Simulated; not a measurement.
**O on Ni(100): change of the work function**

Aim: the work function of Ni(100) at several coverages of O (hollow site), and the dipole that each adsorbate carries.

Calculated with an electronic-structure code; plane-wave DFT, PBE, built-in PAW.

### Step 1. Starting point

The cell holds 4 atoms: 4 Ni. Its edges and angles: a = 2.489 Å, b = 2.489 Å, c = 23.280 Å, α = 90.0°, β = 90.0°, γ = 90.0°. Vacuum lies along c.

### Step 2. The clean slab

The bare slab comes first, as the zero from which every change is counted. The two lowest layers are held at bulk places and the upper ones relax. The dipole correction removes the false field that a one-sided slab makes across the periodic vacuum, so each face gets a flat vacuum level of its own.

File input.yaml:

```yaml
crystal:
  lattice:
    - [2.4890158698, 0.0, 0.0]
    - [0.0, 2.4890158698, 0.0]
    - [0.0, 0.0, 23.28]
  atoms:
    - { symbol: Ni, position: [0.5, 0.5, 0.3865979381], spin: 0.7 }
    - { symbol: Ni, position: [0.0, 0.0, 0.4621993127], spin: 0.7 }
    - { symbol: Ni, position: [0.5, 0.5, 0.5378006873], spin: 0.7 }
    - { symbol: Ni, position: [0.0, 0.0, 0.6134020619], spin: 0.7 }
magnetization:
  spin_polarized: true
kpoints:
  mp_grid: { grid: [12, 12, 1] }
hamiltonian:
  xc: pbe
scf:
  occupations: { method: fermi_dirac, width: 0.1 }
  convergence: { dr2_threshold: 1.0e-08 }
efield:
  axis: 3
  dipole_correction: true
  ramp_position: 0.97
  ramp_width: 0.06
relax:
  f_tol: 0.02
  max_steps: 60
  constraints: [{ sites: [0, 1] }]
output:
  write_potential: true
  write_density: true
  volumetric_format: npy
```

Launch:

```console
> dft run input.yaml --threads 4 --pin off --max-ram 16384MiB --backend cpu --events-out ev --progress --plain --runs-dir out
```

Numbers of over 12 decimals in the logs are rounded to 6 here.

What it wrote:

```text
Engine: dft, aarch64-unknown-linux-gnu
Pseudopotentials: kind: paw
Pseudopotential: Ni, paw, valence charge 18, recommended cutoff 420 eV (normal), Ni.paw
Functional definition: PBE
  parameter kappa = 0.804
  parameter beta = 0.066725
  exchange = pbe_x(kappa = kappa, mu = beta*pi^2/3)
  correlation = pbe_c(beta = beta)
Crystal: 4 atoms, lattice volume = 144.224 Å³
Basis set: ecut = 420 eV, 2797 PW (Γ), exchange–correlation on 36×36×320 points (8 copies of the dense FFT grid, shifted against one another)
Bands: 45, of which v1, the nominal top of the filled ones, is band 36 counted from 1 (35 counted from 0)
Symmetry: 8 space group operations
k-points: 28 of 144
Non-local potential: Ni, projectors of the file, l = 0: 3, l = 1: 2, l = 2: 3, l = 3: 1
PAW form: soft (Blöchl's): semilocal exchange-correlation on the pseudo side does not see the compensation charge
PAW one-centre angular grid: Ni, 590 points (default); XC on 64 Gauss nodes
Initial density: superposition of atomic densities (neutral atoms: chi_scale 0, normalization atom)
Starting moments: Σ|m| = 2.8 μB on 4 of 4 sites
Initial wavefunctions: pseudopotential atomic-orbital guess
Functional: x = pbe(κ = 0.804, μ = 0.219515), c = pbe(β = 0.066725)
SCF iter   1: F=—  HF=-23353.273584 eV  |F-HF|=—  |Δ(HF+E_count)|=         —  Δρ=2.27e-2 (↑1.48e-2 ↓2.27e-2)  dr2=3.71e0  dr2_m=2.44e-1  M=2.982 μB ∫|m|=3.119 μB  β_m=1.00  ethr=3.10e-3  p=-0.000 e·Å  D=-6.64e-14 V/Å  ΔV_dip=0.00 eV  dr2_dipole=1.59e-8  V_vac-E_F(+/−)=7.12/7.12 eV  ⟨swp⟩=12.1  Hψ=13190  notcnv=0  defer=20
Mixer restart at iter 1: flushing history
efield: sawtooth ramp at fractional position 0.9700 (set: `efield.ramp_position`, or a place that a band, a saddle search or an elastic batch's reference lends), width 0.0600; the density the first Hamiltonian is built on has a dipole p = -0.000 e·Å; the dipole correction subtracts the counter field D = -6.64e-14 V/Å, which shifts the + side's vacuum level by +0.00 eV against the − side's; the planar-averaged density in the ramp window peaks in size at 2.1e-5 e/Å³
preconditioner: auto → LDOS  [metal: Δε(μ)=0.011 eV  Ē_g=6.947 eV  σ=0.100 eV  W_gap=0.03  n_scr=18 (ndim 8)  ℏωp=19.6 eV  f_vac=0.627  D(μ)=8.52/eV (n_scr^D=84)]
spin=Collinear: LDOS preconditioning applied to the charge; magnetization (m = ρ↑ − ρ↓) channel mixes plain (no charge-response kernel on spin).
SCF iter   2: F=—  HF=-23353.965802 eV  |F-HF|=—  |Δ(HF+E_count)|=   6.92e-1  Δρ=1.21e-2 (↑1.21e-2 ↓9.33e-3)  dr2=7.32e-1  dr2_m=5.55e-3  M=2.942 μB ∫|m|=3.205 μB  β_m=0.33  ethr=3.10e-3  p=-0.000 e·Å  D=-5.03e-4 V/Å  ΔV_dip=0.01 eV  dr2_dipole=3.44e-4  V_vac-E_F(+/−)=6.25/6.24 eV  ⟨swp⟩=2.6  Hψ=4391  notcnv=0  defer=71
density mixer auto → msr1: a metal under ldos (density of states about μ 3.98 of a free-electron gas's, 18 screened modes)
SCF iter   3: F=—  HF=-23355.551918 eV  |F-HF|=—  |Δ(HF+E_count)|=    1.59e0  Δρ=4.88e-3 (↑4.88e-3 ↓4.71e-3)  dr2=1.34e-1  dr2_m=2.77e-3  M=2.939 μB ∫|m|=3.247 μB  β_m=0.46  ethr=1.02e-3  p=0.000 e·Å  D=3.79e-5 V/Å  ΔV_dip=-0.00 eV  dr2_dipole=3.40e-4  V_vac-E_F(+/−)=5.73/5.73 eV  ⟨swp⟩=3.0  Hψ=4152  notcnv=0  defer=71
SCF iter   4: F=—  HF=-23356.854318 eV  |F-HF|=—  |Δ(HF+E_count)|=         —  Δρ=5.23e-3 (↑4.55e-3 ↓5.23e-3)  dr2=8.94e-2  dr2_m=2.31e-3  M=2.908 μB ∫|m|=3.268 μB  β_m=0.46  ethr=1.86e-4  p=0.000 e·Å  D=3.25e-4 V/Å  ΔV_dip=-0.01 eV  dr2_dipole=2.72e-4  V_vac-E_F(+/−)=5.25/5.26 eV  ⟨swp⟩=3.1  Hψ=4802  notcnv=0  defer=73
SCF iter   5: F=—  HF=-23357.159715 eV  |F-HF|=—  |Δ(HF+E_count)|=   3.05e-1  Δρ=4.07e-3 (↑1.37e-3 ↓4.07e-3)  dr2=2.79e-2  dr2_m=4.11e-3  M=2.834 μB ∫|m|=3.203 μB  β_m=0.73  ethr=1.24e-4  p=0.000 e·Å  D=4.54e-4 V/Å  ΔV_dip=-0.01 eV  dr2_dipole=8.32e-6  V_vac-E_F(+/−)=5.09/5.10 eV  ⟨swp⟩=2.2  Hψ=4058  notcnv=0  defer=82
SCF iter   6: F=—  HF=-23357.242206 eV  |F-HF|=—  |Δ(HF+E_count)|=   8.25e-2  Δρ=3.24e-3 (↑1.11e-3 ↓3.24e-3)  dr2=1.63e-2  dr2_m=1.92e-3  M=2.757 μB ∫|m|=3.129 μB  β_m=0.87  ethr=3.88e-5  p=0.000 e·Å  D=5.28e-6 V/Å  ΔV_dip=-0.00 eV  dr2_dipole=5.76e-6  V_vac-E_F(+/−)=4.96/4.96 eV  ⟨swp⟩=2.1  Hψ=4145  notcnv=0  defer=90
SCF iter   7: F=—  HF=-23357.242451 eV  |F-HF|=—  |Δ(HF+E_count)|=   2.45e-4  Δρ=1.82e-3 (↑1.56e-3 ↓1.82e-3)  dr2=9.87e-3  dr2_m=8.37e-5  M=2.755 μB ∫|m|=3.127 μB  β_m=0.66  ethr=2.26e-5  p=0.000 e·Å  D=3.27e-4 V/Å  ΔV_dip=-0.01 eV  dr2_dipole=7.54e-5  V_vac-E_F(+/−)=4.88/4.89 eV  ⟨swp⟩=2.4  Hψ=4725  notcnv=0  defer=98
SCF iter   8: F=—  HF=-23357.240247 eV  |F-HF|=—  |Δ(HF+E_count)|=   2.20e-3  Δρ=2.55e-4 (↑1.49e-4 ↓2.55e-4)  dr2=1.70e-4  dr2_m=2.56e-5  M=2.755 μB ∫|m|=3.126 μB  β_m=0.74  ethr=1.37e-5  p=-0.000 e·Å  D=-1.23e-5 V/Å  ΔV_dip=0.00 eV  dr2_dipole=2.02e-6  V_vac-E_F(+/−)=4.91/4.91 eV  ⟨swp⟩=2.0  Hψ=3863  notcnv=0  defer=95
SCF iter   9: F=—  HF=-23357.240285 eV  |F-HF|=—  |Δ(HF+E_count)|=   3.76e-5  Δρ=2.28e-4 (↑1.75e-4 ↓2.28e-4)  dr2=8.95e-5  dr2_m=2.42e-5  M=2.752 μB ∫|m|=3.123 μB  β_m=0.72  ethr=2.35e-7  p=0.000 e·Å  D=1.30e-4 V/Å  ΔV_dip=-0.00 eV  dr2_dipole=5.69e-6  V_vac-E_F(+/−)=4.89/4.89 eV  ⟨swp⟩=3.1  Hψ=5271  notcnv=0  defer=95
SCF iter  10: F=—  HF=-23357.240274 eV  |F-HF|=—  |Δ(HF+E_count)|=   1.09e-5  Δρ=1.36e-4 (↑1.03e-4 ↓1.36e-4)  dr2=4.25e-5  dr2_m=4.06e-6  M=2.751 μB ∫|m|=3.123 μB  β_m=0.67  ethr=1.24e-7  p=-0.000 e·Å  D=-5.54e-5 V/Å  ΔV_dip=0.00 eV  dr2_dipole=1.87e-7  V_vac-E_F(+/−)=4.88/4.88 eV  ⟨swp⟩=2.4  Hψ=4528  notcnv=0  defer=95
SCF iter  11: F=—  HF=-23357.240265 eV  |F-HF|=—  |Δ(HF+E_count)|=   9.06e-6  Δρ=4.36e-5 (↑3.22e-5 ↓4.36e-5)  dr2=6.02e-6  dr2_m=2.16e-7  M=2.751 μB ∫|m|=3.123 μB  β_m=0.74  ethr=5.90e-8  p=-0.000 e·Å  D=-1.22e-5 V/Å  ΔV_dip=0.00 eV  dr2_dipole=2.13e-7  V_vac-E_F(+/−)=4.88/4.88 eV  ⟨swp⟩=2.1  Hψ=3389  notcnv=0  defer=95
SCF iter  12: F=—  HF=-23357.240265 eV  |F-HF|=—  |Δ(HF+E_count)|=   8.11e-7  Δρ=7.83e-6 (↑5.13e-6 ↓7.83e-6)  dr2=2.13e-7  dr2_m=3.28e-8  M=2.751 μB ∫|m|=3.123 μB  β_m=0.71  ethr=8.36e-9  p=-0.000 e·Å  D=-6.07e-7 V/Å  ΔV_dip=0.00 eV  dr2_dipole=4.93e-9  V_vac-E_F(+/−)=4.88/4.88 eV  ⟨swp⟩=2.5  Hψ=4576  notcnv=0  defer=95
SCF iter  13: F=—  HF=-23357.240266 eV  |F-HF|=—  |Δ(HF+E_count)|=   2.53e-7  Δρ=4.72e-6 (↑3.25e-6 ↓4.72e-6)  dr2=1.06e-8  dr2_m=1.72e-8  M=2.751 μB ∫|m|=3.123 μB  β_m=0.85  ethr=2.96e-10  p=-0.000 e·Å  D=-1.92e-7 V/Å  ΔV_dip=0.00 eV  dr2_dipole=6.69e-11  V_vac-E_F(+/−)=4.88/4.88 eV  ⟨swp⟩=2.6  Hψ=4081  notcnv=0  defer=95
[...]
spin=Collinear: LDOS preconditioning applied to the charge; magnetization (m = ρ↑ − ρ↓) channel mixes plain (no charge-response kernel on spin).
SCF iter   2: F=—  HF=-23357.251606 eV  |F-HF|=—  |Δ(HF+E_count)|=   2.08e-3  Δρ=4.93e-4 (↑4.93e-4 ↓4.31e-4)  dr2=2.42e-3  dr2_m=1.26e-5  M=2.753 μB ∫|m|=3.125 μB  β_m=0.33  ethr=1.74e-5  p=0.001 e·Å  D=8.92e-4 V/Å  ΔV_dip=-0.02 eV  dr2_dipole=6.01e-4  V_vac-E_F(+/−)=4.85/4.87 eV  ⟨swp⟩=2.0  Hψ=4020  notcnv=0  defer=97
density mixer auto → msr1: a metal under ldos (density of states about μ 3.61 of a free-electron gas's, 18 screened modes)
SCF iter   3: F=—  HF=-23357.251435 eV  |F-HF|=—  |Δ(HF+E_count)|=   1.70e-4  Δρ=4.88e-4 (↑4.88e-4 ↓2.49e-4)  dr2=7.45e-4  dr2_m=9.23e-5  M=2.753 μB ∫|m|=3.125 μB  β_m=0.45  ethr=3.36e-6  p=0.001 e·Å  D=1.05e-3 V/Å  ΔV_dip=-0.02 eV  dr2_dipole=1.32e-4  V_vac-E_F(+/−)=4.85/4.87 eV  ⟨swp⟩=1.7  Hψ=2899  notcnv=0  defer=97
SCF iter   4: F=—  HF=-23357.251505 eV  |F-HF|=—  |Δ(HF+E_count)|=   7.03e-5  Δρ=2.40e-4 (↑2.32e-4 ↓2.40e-4)  dr2=9.17e-5  dr2_m=6.34e-5  M=2.751 μB ∫|m|=3.123 μB  β_m=0.53  ethr=1.03e-6  p=0.000 e·Å  D=5.67e-4 V/Å  ΔV_dip=-0.01 eV  dr2_dipole=1.16e-5  V_vac-E_F(+/−)=4.86/4.88 eV  ⟨swp⟩=1.7  Hψ=3009  notcnv=0  defer=97
SCF iter   5: F=—  HF=-23357.251553 eV  |F-HF|=—  |Δ(HF+E_count)|=   4.73e-5  Δρ=1.13e-4 (↑1.13e-4 ↓1.13e-4)  dr2=1.01e-5  dr2_m=1.59e-5  M=2.750 μB ∫|m|=3.121 μB  β_m=0.77  ethr=1.27e-7  p=0.000 e·Å  D=2.75e-4 V/Å  ΔV_dip=-0.01 eV  dr2_dipole=3.83e-6  V_vac-E_F(+/−)=4.88/4.88 eV  ⟨swp⟩=2.0  Hψ=4028  notcnv=0  defer=97
SCF iter   6: F=—  HF=-23357.251569 eV  |F-HF|=—  |Δ(HF+E_count)|=   1.68e-5  Δρ=7.85e-5 (↑5.67e-5 ↓7.85e-5)  dr2=3.06e-5  dr2_m=6.48e-7  M=2.749 μB ∫|m|=3.121 μB  β_m=0.66  ethr=1.40e-8  p=0.000 e·Å  D=1.79e-5 V/Å  ΔV_dip=-0.00 eV  dr2_dipole=5.26e-6  V_vac-E_F(+/−)=4.88/4.88 eV  ⟨swp⟩=2.9  Hψ=5168  notcnv=0  defer=97
SCF iter   7: F=—  HF=-23357.251567 eV  |F-HF|=—  |Δ(HF+E_count)|=   2.72e-6  Δρ=2.43e-5 (↑2.43e-5 ↓2.06e-5)  dr2=3.46e-6  dr2_m=1.90e-7  M=2.749 μB ∫|m|=3.120 μB  β_m=0.58  ethr=1.40e-8  p=0.000 e·Å  D=3.63e-5 V/Å  ΔV_dip=-0.00 eV  dr2_dipole=8.58e-7  V_vac-E_F(+/−)=4.88/4.88 eV  ⟨swp⟩=2.1  Hψ=4407  notcnv=0  defer=97
SCF iter   8: F=—  HF=-23357.251567 eV  |F-HF|=—  |Δ(HF+E_count)|=   1.71e-7  Δρ=1.64e-5 (↑7.45e-6 ↓1.64e-5)  dr2=4.31e-7  dr2_m=7.83e-8  M=2.749 μB ∫|m|=3.120 μB  β_m=0.56  ethr=4.80e-9  p=0.000 e·Å  D=4.07e-5 V/Å  ΔV_dip=-0.00 eV  dr2_dipole=1.86e-8  V_vac-E_F(+/−)=4.88/4.88 eV  ⟨swp⟩=2.3  Hψ=3810  notcnv=0  defer=97
SCF iter   9: F=—  HF=-23357.251567 eV  |F-HF|=—  |Δ(HF+E_count)|=   2.09e-7  Δρ=6.24e-6 (↑6.24e-6 ↓6.00e-6)  dr2=8.28e-8  dr2_m=2.06e-8  M=2.748 μB ∫|m|=3.120 μB  β_m=0.54  ethr=5.99e-10  p=0.000 e·Å  D=3.78e-5 V/Å  ΔV_dip=-0.00 eV  dr2_dipole=2.72e-9  V_vac-E_F(+/−)=4.88/4.88 eV  ⟨swp⟩=2.8  Hψ=4699  notcnv=0  defer=97
SCF iter  10: F=—  HF=-23357.251567 eV  |F-HF|=—  |Δ(HF+E_count)|=   6.34e-9  Δρ=4.09e-6 (↑1.47e-6 ↓4.09e-6)  dr2=1.12e-8  dr2_m=8.04e-9  M=2.748 μB ∫|m|=3.120 μB  β_m=0.58  ethr=1.15e-10  p=0.000 e·Å  D=4.37e-5 V/Å  ΔV_dip=-0.00 eV  dr2_dipole=1.51e-10  V_vac-E_F(+/−)=4.88/4.88 eV  ⟨swp⟩=2.6  Hψ=4378  notcnv=0  defer=97
SCF iter  11: F=—  HF=-23357.251567 eV  |F-HF|=—  |Δ(HF+E_count)|=   2.99e-8  Δρ=1.39e-6 (↑1.36e-6 ↓1.39e-6)  dr2=4.68e-9  dr2_m=1.47e-9  M=2.748 μB ∫|m|=3.120 μB  β_m=0.55  ethr=1.56e-11  p=0.000 e·Å  D=4.29e-5 V/Å  ΔV_dip=-0.00 eV  dr2_dipole=9.23e-10  V_vac-E_F(+/−)=4.88/4.88 eV  ⟨swp⟩=2.4  Hψ=4299  notcnv=0  defer=97
SCF iter  12: F=-23357.251567 eV  HF=-23357.251567 eV  |F-HF|=5.46e-10  |Δ(HF+E_count)|=  4.22e-10  Δρ=7.51e-7 (↑2.52e-7 ↓7.51e-7)  dr2=3.17e-9  dr2_m=1.71e-10  M=2.748 μB ∫|m|=3.120 μB  ethr=6.50e-12  p=0.000 e·Å  D=4.46e-5 V/Å  ΔV_dip=-0.00 eV  dr2_dipole=5.60e-10  V_vac-E_F(+/−)=4.88/4.88 eV  ⟨swp⟩=6.8  Hψ=16903  notcnv=0
SCF 3 converged in 12 iterations: F = -23357.251567 eV  dr2 = 3.17e-9
  greatest PAW one-centre occupation: 1.001 electrons in one spin orbital (limit 2), on the Ni atom at site 3 (counted from 0), in its partial waves of l = 1
relax step   3: F+E_penalty+E_count = -23357.25156682 eV  Δ(F+E_penalty+E_count) = -4.782e-3 eV  max|allowed force component| = 1.641e-2 eV/Å  Δτ_max = 0.0268 Å  (12 SCF iters, accepted)
NSCF: frozen V_eff on 28 k-points
the band table was solved once a step of the walk had ended and its energy, with any forces and stress, was formed, with the checks that follow a solve (14613 applications of the Hamiltonian). They found nothing against the state; the energy, forces and stress were not computed again (output.eigenvalues in the input reference)
WARN: The output density's exchange-correlation potential varies sharply where the density is thin. Do not read a vacuum level from v_tot or v_xc, or from such a field of the output density. On a cell that repeats whose density bears no net charge and no dipole along the vacuum's axis use v_es (v_loc + v_h of the components); under efield.dipole_correction with no amplitude use v_es + v_field, which holds any externa [...]
SCF converged after 12 iterations
Magnetization: 2.7484 μB (37.3742 up, 34.6258 down)
Absolute magnetization: 3.1226 μB (∫|ρ↑−ρ↓|, with the PAW one-centre terms)
Spin contamination: 0.0390 ħ² per cell (⟨S²⟩ above its minimum at these occupations)
Per-site moments (μB) at R_I (Å): [(0.762882, 1.026719), (0.693008, 1.026719), (0.696430, 1.007501), (0.757957, 1.007501)]
Free energy (F): -23357.251567 eV
Harris-Foulkes:  -23357.251567 eV  (|F-HF|=5.46e-10)
Internal energy: -23357.011351 eV  (E = F + TS)
E sigma→0 (E₀):  -23357.131459 eV
Entropy (-TS):   -0.240216 eV (-60.054 meV/atom)
Fermi energy:    2.140071 eV
Dipole field:    D = 0.000007 V/Å  (p = 0.000006 e·Å, saw-weighted, corrected)
Work function:   Φ+ = 4.8828 eV   Φ− = 4.8830 eV
Levels:          The Fermi level and band energies are counted from a zero that moves with the ramp; work functions are not
--- Per-component energies (eV) ---
  E_band       = -2276.906321
  E_kinetic    = 1125.839521
  E_local      = -160320.726058  (includes V_loc(G=0)·N_el)
  E_nonlocal   = 2550.732742
  E_hartree    = 78456.156364
  E_xc         = -335.347096
  E_vxc        = -432.080370  (∫ρ·V_xc dr)
  E_paw        = -6525.524441  (= ΣΔE_a)
  E_vpaw       = -2112.983663  (= ΣTr[D̂ρ^β])
  E_aug_tail   = 0.002110  (compensation charges beyond the density's cutoff)
  E_efield     = 0.000000  (sawtooth field / dipole correction)
  E_vefield    = 0.000003  (∫n·V_field dr)
  E_ewald      = 61691.855507
  E_smearing   = -0.240216  (= −TS)
  E_closure    = 0.000000  (closes the sum)
  Σ components = -23357.251567   (vs F -23357.251567, Δ=0.00e0)
--- Forces (eV/Å), atoms counted from 1 ---
  atom   1  Ni    -0.00000000     0.00000000     0.33191270
  atom   2  Ni    -0.00000000     0.00000000    -0.32933477
  atom   3  Ni    -0.00000000     0.00000000    -0.01641471
  atom   4  Ni     0.00000000     0.00000000     0.01384867
  max |Σ_I F_I| component: 1.19e-5 eV/Å
--- Band table (eV; the first three rows and the last of 56) ---
  k-point 0 ↑: bands = [... 32 lower, 1.1728, 1.2119, 1.2119, 1.4613, 1.5649, 1.5845, 1.5845, 2.2601, ... 5 higher]
  k-point 1 ↑: bands = [... 32 lower, 0.9720, 1.0134, 1.3137, 1.3535, 1.3948, 1.5289, 1.6083, 2.6289, ... 5 higher]
  k-point 2 ↑: bands = [... 32 lower, 0.8601, 0.8667, 1.2735, 1.3092, 1.4367, 1.5181, 1.6057, 3.3597, ... 5 higher]
  k-point 27 ↓: bands = [... 32 lower, 2.4956, 2.5557, 2.7827, 2.8183, 5.6265, 5.6265, 8.0826, 8.0826, ... 5 higher]
--- Relaxed structure (3 steps of the walk, 3 accepted, 0 SCFs on fresh bases) ---
  F+E_penalty+E_count = -23357.25156682 eV   max|allowed force component| = 1.641e-2 eV/Å
  atoms:
    - { symbol: Ni, position: [0.5, 0.5, 0.386598] }
    - { symbol: Ni, position: [0.0, 0.0, 0.4621993127] }
    - { symbol: Ni, position: [0.5, 0.5, 0.538752] }
    - { symbol: Ni, position: [0, 0.0, 0.611496] }
```

Run time: 75 s. Hardware: 4 threads of Arm Neoverse N1, shared host; peak memory 0.6 GiB.

Step by step:

```
step  energy less that of the first step (eV)  largest force component (eV/Å)
   1                                   0.0000                          0.3940
   2                                  -0.0065                          0.2673
   3                                  -0.0113                          0.0164
```

Forces are held to the 8 operations that the run works with; a distortion that breaks them can't arise in this run.

The atoms that moved most (Å):

```
atom     dx     dy      dz  length
 Ni4  0.000  0.000  -0.044   0.044
 Ni3  0.000  0.000   0.022   0.022
```

The relaxed structure:

```xyz
4
Lattice="2.4890 0.0000 0.0000 0.0000 2.4890 0.0000 0.0000 0.0000 23.2800" Properties=species:S:1:pos:R:3
Ni    1.2445    1.2445    9.0000
Ni    0.0000    0.0000   10.7600
Ni    1.2445    1.2445   12.5421
Ni    0.0000    0.0000   14.2356
```

Numbers from this step:

```
energy at zero smearing   : -23357.1315 eV
total moment              : 2.748 μB
site moments              : 0.7629, 0.6930, 0.6964, 0.7580 μB
work function, upper face : 4.883 eV
dipole along the normal   : 5.64e-6 e·Å
```

Running mean over 1.76 Å of the planar mean; the ramp of the sawtooth is left out. Table of electron's electrostatic potential energy less the Fermi level by z:

```
z (Å)  electron's electrostatic potential energy less the Fermi level (eV)
    3                                                                 4.88
    4                                                                 4.88
    5                                                                 4.88
    6                                                                 4.84
    7                                                                 4.38
    8                                                                -1.70
    9                                                                -9.86
   10                                                                -10.3
   11                                                                -10.3
   12                                                                -10.2
   13                                                                -10.9
   14                                                                -10.5
   15                                                                -4.60
   16                                                                 3.97
   17                                                                 4.81
   18                                                                 4.88
   19                                                                 4.88
   20                                                                 4.88
```

Site moment by atom:

```
atom  site moment (μB)
 Ni1             0.763
 Ni2             0.693
 Ni3             0.696
 Ni4             0.758
```

The relaxation took 3 steps and lowered the energy by 0.011 eV; the largest force on the free atoms ends at 0.016 eV/Å.

The work function of the upper face is 4.88 eV.

(Continued in part 2 of 4.)

[Logs are printed without paths, hosts, clocks, repeated set-up lines and the standing remarks that a program may print on its own settings, such as how far it seeks lower states.]

[Hosts, paths, dates, database ids (printed as entryN), source tags and the programs' standing remarks are cut or masked in the printed files.]

[Maps of the electrostatic potential energy from the program leave out the sawtooth potential of an applied field or a dipole correction, so their vacuum need not be flat; planar profiles and work functions include it.]
